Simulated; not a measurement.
# Generalised stacking fault on (112) of a Nb-Li solid solution (54 atoms): cost and accuracy of settings, part 3 of 3

One fixed geometry of generalised stacking fault on (112) of a Nb-Li solid solution (54 atoms) is solved on a ladder of settings. A setting counts as converged where the r.m.s. difference of forces stays under 1 % of the r.m.s. force.

Kohn-Sham DFT, PBE, PAW (set soft_2), plane waves.

The cell: 30 Nb and 24 Li. The cell is under 6 Å thick along one periodic direction. The host structure and its lattice constant were typed by rule, without a check against the phase diagram.

So far. Step 7 (Functional BLYP): Forces differ from the reference by 78 meV/Å r.m.s., 16 % of their size; the pressure by +2.5 GPa. Step 8 (Cutoff 300 eV): Forces differ from the reference by 1.1 meV/Å r.m.s., 0.24 % of their size, well within a tolerance of 1 %; the energy by +19 meV/atom. The setting is coarser than the default on purpose.

## 9. Γ point alone

Γ alone is the cheapest sampling; it is sound only if the cell is large enough.

Contents of input.yaml:

```yaml
crystal:
  lattice:
    - [8.82021, 0.0, 0.0]
    - [0.0, 4.80111, 0.0]
    - [2.45008, 0.0, 25.14732]
  atoms:
    [... the 54 atom lines of step 2 ...]
kpoints:
  mp_grid: { grid: [1, 1, 1] }
hamiltonian:
  xc: pbe
scf:
  occupations: { method: fermi_dirac, width: 0.1 }
output:
  forces: true
  stress: true
  populations: true
  dos:
    method: { smearing: { sigma: 0.1 } }
    de: 0.1
    projected: { site_lists: { Li: [Li], Nb: [Nb] } }
  eigenvalues: true
```

The run is started by

```sh
> dft run input.yaml --threads 4 --pin off --max-ram 8192MiB --backend cpu --events-out ev --progress --plain --runs-dir out
```

Numbers of over 12 decimals in the logs are rounded to 6 here.

The program printed:

```text
[...]
Crystal: 54 atoms, lattice volume = 1064.908 Å³
Basis set: ecut = 420 eV, 20741 PW (Γ), exchange–correlation on 120×72×360 points (8 copies of the dense FFT grid, shifted against one another)
Bands: 285, of which v1, the nominal top of the filled ones, is band 231 counted from 1 (230 counted from 0)
Symmetry: 1 space group operations
[...]
k-points: 1
[...]
SCF iter   1: F=—  HF=-141465.282689 eV  |F-HF|=—  |Δ(HF+E_count)|=         —  Δρ=1.86e-2  dr2=6.64e1  ethr=1.77e-3  ⟨swp⟩=13.0  Hψ=1305  notcnv=0
[...]
SCF iter  10: F=-141464.094978 eV  HF=-141464.094978 eV  |F-HF|=5.01e-8  |Δ(HF+E_count)|=   1.85e-8  Δρ=1.21e-6  dr2=6.48e-8  ethr=2.16e-11  ⟨swp⟩=8.0  Hψ=978  notcnv=0
SCF 1 converged in 10 iterations: F = -141464.094978 eV  dr2 = 6.48e-8
[...]
SCF converged after 10 iterations
Free energy (F): -141464.094978 eV
[...]
Internal energy: -141462.040885 eV  (E = F + TS)
E sigma→0 (E₀):  -141463.067932 eV
Entropy (-TS):   -2.054093 eV (-38.039 meV/atom)
Fermi energy:    9.259303 eV
[...]
--- Forces (eV/Å), atoms counted from 1 ---
  atom   1  Nb    -0.40236903     0.05192762    -2.12067076
  atom   2  Nb     0.04209421    -0.00466638     0.74693055
  atom   3  Li    -0.25970530    -0.05787598     0.20048341
  atom   4  Nb    -0.44096276     0.06212833    -0.82720254
  atom   5  Nb     0.63607552    -0.05361080     2.19264065
  atom   6  Li     0.23598114    -0.00334794    -0.14671441
  atom   7  Li    -0.37547620    -0.03766027    -0.27234018
  atom   8  Li     0.49373213     0.00248055    -0.32020078
  atom   9  Nb     1.57781459     0.02501013    -1.53548344
  atom  10  Nb    -1.87235735    -0.01100040    -0.56308299
  atom  11  Li    -0.12552375    -0.00040591     0.02285292
  atom  12  Li     0.10042341     0.00802271    -0.21900712
  atom  13  Nb    -0.63802391     0.02030871     0.37699938
  atom  14  Nb     2.11631307    -0.00638223    -1.78741075
[...]
atom  53  Li    -0.29007667    -0.01385493     0.28351054
  atom  54  Li     0.23500673    -0.00154218     0.14927178
  max |Σ_I F_I| component: 1.40e-4 eV/Å
--- Stress (GPa, compression-positive) ---
       -9.468139       0.033858       4.402938
        0.033858     -22.284035       0.045815
        4.402938       0.045815      -5.328234
  P = ⅓ Tr σ = -12.3601 GPa (-123.601 kbar)
--- Band table (eV) ---
[...]
--- Löwdin populations: 54 sites ---
  site symbol       q [e]
     0     Nb     13.0307
     1     Nb     13.2124
     2     Li      2.6463
[...]
53     Li      2.6241
  spilling = 0.008149 (of n_electrons = 462.000000)
```

The job ended after 8.6 s (4 threads of Intel Xeon Platinum 8259CL at 2.50GHz (Skylake/Cascade Lake), shared host; peak memory 1.3 GiB; 31 s of CPU time).

Forces differ from the reference by 630 meV/Å r.m.s., 132 % of their size, far over a tolerance of 1 %; the energy by -204 meV/atom and the pressure by -2.1 GPa. The setting is coarser than the default on purpose.

## 10. What each setting buys

Each row is set against the plane-wave reference (Kohn-Sham DFT, PBE, PAW (set soft_2), plane waves; r.m.s. force component 0.476 eV/Å). Energies are set beside the reference only for runs with its functional, potentials and electron count. The program adds a Pulay correction for the finite basis to its stress, so pressure follows the cutoff otherwise than in a code without one. Times are for 4 threads of Intel Xeon Platinum 8259CL at 2.50GHz (Skylake/Cascade Lake), shared host. The reference's time includes Bader charges, the DOS and grids, which some other runs skip.

```csv
run,"Δ force, r.m.s. (meV/Å)",share of r.m.s. force (%),Δ energy (meV/atom),Δ pressure (GPa),cycles,time,host memory (GiB)
reference,-,-,-,-,9,3.9 min,4.6
cutoff 250 eV,19.7,4.15,195,-0.179,9,31 s,2.5
spin polarised §,0.015,0.0032,0,0,46,6.2 min,6.6
accuracy high,0.007,0.0015,0,0,11,68 s,4.7
support functions medium,0.93,0.196,-0.567,0.0152,18,2.7 min,2.1
functional BLYP,78.2,16.4,-,2.47,10,64 s,4.5
cutoff 300 eV,1.12,0.236,19.2,-0.0128,9,37 s,3.0
Γ point alone,630,132,-204,-2.10,10,8.6 s,1.3
```

§ No starting moments were typed, so this run doesn't test for magnetism.

## 11. The reference in detail

The comparisons rest on this run, so its electronic structure is set out here.

Length of the force by element:

```csv
element,coordination,atoms,mean length of the force (eV/Å),spread,least,most
Li,all,24,0.218,0.0903,0.0842,0.434
Nb,all,30,0.856,0.667,0.122,2.41
```

Bader charges by element:

```csv
element,coordination,atoms,mean Bader charge (e),spread,least,most
Li,all,24,0.808,0.0061,0.792,0.819
Nb,all,30,-0.647,0.514,-1.96,0.0922
```

Density of states as counts of states in windows of 1 eV (from the Fermi level), total and the larger projections:

```csv
from (eV),to (eV),total,Nb d,Nb s,Li s
-14,-6,0.0,0.0,0.0,0.0
-6,-5,0.2,0.0,0.2,0.0
-5,-4,3.6,0.1,2.8,0.7
-4,-3,9.7,1.4,6.0,2.1
-3,-2,34.2,21.2,8.3,4.1
-2,-1,57.7,47.6,4.3,4.6
-1,0,69.0,59.0,3.3,3.7
0,1,54.5,43.5,2.9,3.0
```

The curve was stored every 0.10 eV, coarse against its broadening of 0.08 eV, so these counts are rough.

The stored curve holds about 174 of the 462 electrons; the rest, give or take the few that broadening carries across the Fermi level, lie in deeper levels below its range.

The levels nearest the highest filled one (over half full), pooled over k-points and spins:

```csv
level less the highest filled one (eV),occupation
-0.0135,1.09
-0.0124,1.08
-0.0078,1.06
-0.0048,1.04
-0.0025,1.03
0,1.02
0.0117,0.963
0.0155,0.944
0.0174,0.934
0.0213,0.915
0.03,0.872
0.0317,0.863
```

Electrostatic potential energy in the ca plane at fractional y = 0.000, with atoms of Nb and Li within 0.2 Å of it. With pseudopotentials it is smooth inside the atoms' cores, unlike the true potential.

Ten even steps from '0' (-69 eV) to '9' (12 eV), each cell a mean:
```
99999999999988999998779999999999961002699999
99998899999999999986568999999999973002699999
99986579999999999997568999888899986435899987
99985579999888999998789998643589998878999975
99997789998645789999999997400269999999999975
99999999997201479999999997300058999889999987
99999999996100269999999998520268987667999999
99999999997300379999999999865689973114899999
99999999999754689998789999998999962002699999
99998899999988899986568999999999973002799877
99986579999999999997568999888899986435899742
99986579999888999998789998644589998878998510
99997789998645799999999998400269999999998510
99999999996201489999999997300058999899999741
99999999996100279999999998510268987668999976
99999999997300379999999999865689973115899999
99987789998744689998789999998999961002799999
99853358999988899986568999999999972002799999
99730026999999999996568999999999986335899987
99730015899999999998789999988999998778999975
99852136899989999999999999866799999999999975
99986568999766899999999999865699999889999987
99999899999755799999999999976799987667999999
99999999999866899999999999998999973114899999
```
Columns run along c (16.0 Å, from fractional 0.04 to 0.67 of the cell; values clipped at the 3rd and 97th percentile), rows up along a (8.8 Å). Atoms in or near the plane, at fractional coordinates: Li at (0.11, 0.86), Li at (0.11, 0.52), Nb at (0.11, 0.19), Nb at (0.22, 0.72), Nb at (0.22, 0.38), Li at (0.22, 0.05), Li at (0.33, 0.57), Li at (0.33, 0.24), Li at (0.33, 0.91), Nb at (0.44, 0.77), Nb at (0.44, 0.43), Li at (0.44, 0.10), Nb at (0.55, 0.62), Nb at (0.55, 0.29) and more.

Valence density in the ca plane at fractional y = 0.000, with atoms of Nb and Li within 0.2 Å of it. It is the smooth field of the valence electrons, not physical close to the nuclei.

Ten even steps from '0' (0.0 e/Å³) to '9' (7.6 e/Å³), each cell a mean:
```
10000000000000000000000100000000000025663000
00000000000000000000004820000000000014663000
00000016400000000000003720000000000001331000
00000017600000000000000000000133100000000000
00000001100000222000000000001466300000000000
20000000000001465200000000001466510000000000
50000000000002566300000000000255310001210000
10000000000001466200000000000012100014541000
00000000000000122100000100000000000025663000
00000000000000000000004820000000000014663000
00000005500000000000003720000000000001331000
00000017710000000000000100000133100000000000
20000001100000121000000000001466300000000000
52000000000001465200000000001466510000000000
63000000000002566300000000000255410001110000
52000000000001465200000000000012100014541000
10000000000000122100000100000000000026663000
00000024310000000000004820000000000014663000
00000146641000000000003720000000000002331000
00000146641000000000000100000000000000000000
20000024530000000000000000000034000000000000
52000001100000131000000000000078100000000000
63000000000000395000000000000022000001210000
52000000000000142000000000000000000014542000
```
Columns run along c (16.0 Å, from fractional 0.00 to 0.63 of the cell), rows up along a (8.8 Å). Atoms in or near the plane, at fractional coordinates: Li at (0.11, 0.86), Li at (0.11, 0.52), Nb at (0.11, 0.19), Nb at (0.22, 0.72), Nb at (0.22, 0.38), Li at (0.22, 0.05), Li at (0.33, 0.57), Li at (0.33, 0.24), Li at (0.33, 0.91), Nb at (0.44, 0.77), Nb at (0.44, 0.43), Li at (0.44, 0.10), Nb at (0.55, 0.62), Nb at (0.55, 0.29) and more.

Mean Bader charges: Li +0.81, Nb -0.65 e. Within 0.4 eV of the Fermi level the largest share is Nb d (88 % of the projected weight).

## 12. Structure statistics

These statistics describe the geometry on which the runs were made.

Density 4.61 g/cm³, 19.72 Å³ an atom.

Pair distribution functions g(r), in bins of 0.1 Å:

```csv
r (Å),total,Nb-Nb,Nb-Li,Li-Li
2.75,0.00,0.00,0.00,0.00
2.85,0.21,0.46,0.14,0.00
2.95,14.00,13.30,14.60,13.30
3.05,0.00,0.00,0.00,0.00
3.15,0.00,0.00,0.00,0.00
3.25,0.11,0.00,0.11,0.27
3.35,5.48,5.97,4.45,7.26
3.45,2.63,2.89,2.61,2.26
3.55,0.00,0.00,0.00,0.00
3.65,0.00,0.00,0.00,0.00
3.75,0.25,0.27,0.33,0.00
3.85,0.00,0.00,0.00,0.00
3.95,0.00,0.00,0.00,0.00
4.05,0.00,0.00,0.00,0.00
4.15,0.00,0.00,0.00,0.00
4.25,0.00,0.00,0.00,0.00
4.35,0.00,0.00,0.00,0.00
4.45,0.17,0.38,0.00,0.29
4.55,0.00,0.00,0.00,0.00
4.65,0.00,0.00,0.00,0.00
4.75,2.78,3.06,2.58,2.84
4.85,4.62,5.99,2.73,7.20
4.95,0.23,0.30,0.19,0.24
5.05,0.18,0.00,0.37,0.00
5.15,0.00,0.00,0.00,0.00
5.25,0.04,0.00,0.08,0.00
5.35,0.20,0.00,0.41,0.00
5.45,0.00,0.00,0.00,0.00
5.55,0.53,0.67,0.46,0.48
5.65,10.40,9.92,10.90,9.94
5.75,0.21,0.23,0.21,0.18
5.85,3.44,3.61,3.18,3.85
5.95,0.20,0.16,0.23,0.17
6.05,0.32,0.52,0.13,0.48
6.15,0.06,0.10,0.00,0.16
6.25,0.18,0.14,0.24,0.08
6.35,0.00,0.00,0.00,0.00
6.45,0.00,0.00,0.00,0.00
6.55,0.00,0.00,0.00,0.00
6.65,0.09,0.08,0.08,0.13
6.75,1.44,1.40,1.54,1.28
6.85,0.36,0.40,0.33,0.38
6.95,0.06,0.04,0.10,0.00
7.05,0.01,0.04,0.00,0.00
```

A closer look about Nb23, which bears the longest force: 15 atoms, nearest first, numbered in the order of the input, with positions taken from that point.

```csv
atom,x,y,z,distance (Å),Fx,Fy,Fz (eV/Å)
Nb23,0.00,0.00,0.00,0.00,1.64,0.08,1.76
Li20,-0.99,-2.36,-1.40,2.92,0.02,-0.07,0.15
Nb26,0.97,-2.38,1.39,2.92,0.23,0.00,0.21
Nb22,2.94,0.02,-0.02,2.94,-1.31,-0.02,1.55
Nb29,-0.99,0.01,2.77,2.94,0.71,0.03,-0.34
Li17,0.97,0.01,-2.78,2.95,0.23,0.02,0.01
Nb26,0.97,2.42,1.39,2.95,0.23,0.00,0.21
Li24,-2.96,0.01,-0.01,2.96,-0.04,0.01,0.24
Li20,-0.99,2.44,-1.40,2.98,0.02,-0.07,0.15
Li19,1.95,-2.39,-1.39,3.38,-0.20,0.00,0.06
Li27,-1.98,-2.37,1.39,3.39,0.31,-0.05,-0.13
Nb28,1.94,0.02,2.78,3.39,-0.25,-0.02,-0.87
Li19,1.95,2.42,-1.39,3.40,-0.20,0.00,0.06
Li27,-1.98,2.43,1.39,3.43,0.31,-0.05,-0.13
Li18,-1.98,0.02,-2.80,3.43,0.19,0.00,-0.09
```

## 13. Outcome

| Quantity | Value |
| --- | --- |
| free energy per atom | -2619.5018 eV/atom |
| density | 4.606 g/cm³ |
| pressure | -10.26 GPa |
| r.m.s. force component | 0.4759 eV/Å |
| wall time of the 8 DFT runs | 16 min |

In words: Tightening the reference moves its forces by 0.0015 % with the preset high at the same cutoff, within the tolerance. No finished run tests a higher cutoff or a denser k-mesh on its own, so convergence there is open, and in a cell without a clear gap sampling can be the largest error. Of the other numerical variants, support functions medium (0.20 %) and cutoff 300 eV (0.24 %) stay within 1 % of the reference; cutoff 250 eV (4.1 %) and Γ point alone (132 %) lie over 1 %. The change to functional BLYP moves the forces by 78 meV/Å r.m.s. (16 %). Left aside here: spin polarised (0.015 meV/Å). Differences between support functions and plane waves include what basis error the plane-wave run still has.

145 levels are partly filled, by over 2 % (on the run's k-points), as in a metal.

Caveats: In the spin-polarised runs the search for a state of lower energy was switched off. The geometry was built by rule, was displaced at random and isn't relaxed at this level: its force components are 0.48 eV/Å r.m.s. The pressure of -10 GPa shows the cell to be stretched for this functional.

[Logs are printed without paths, hosts, clocks, repeated set-up lines and the standing remarks that a program may print on its own settings, such as how far it seeks lower states.]

[Hosts, paths, dates, database ids (printed as entryN), source tags and the programs' standing remarks are cut or masked in the printed files.]
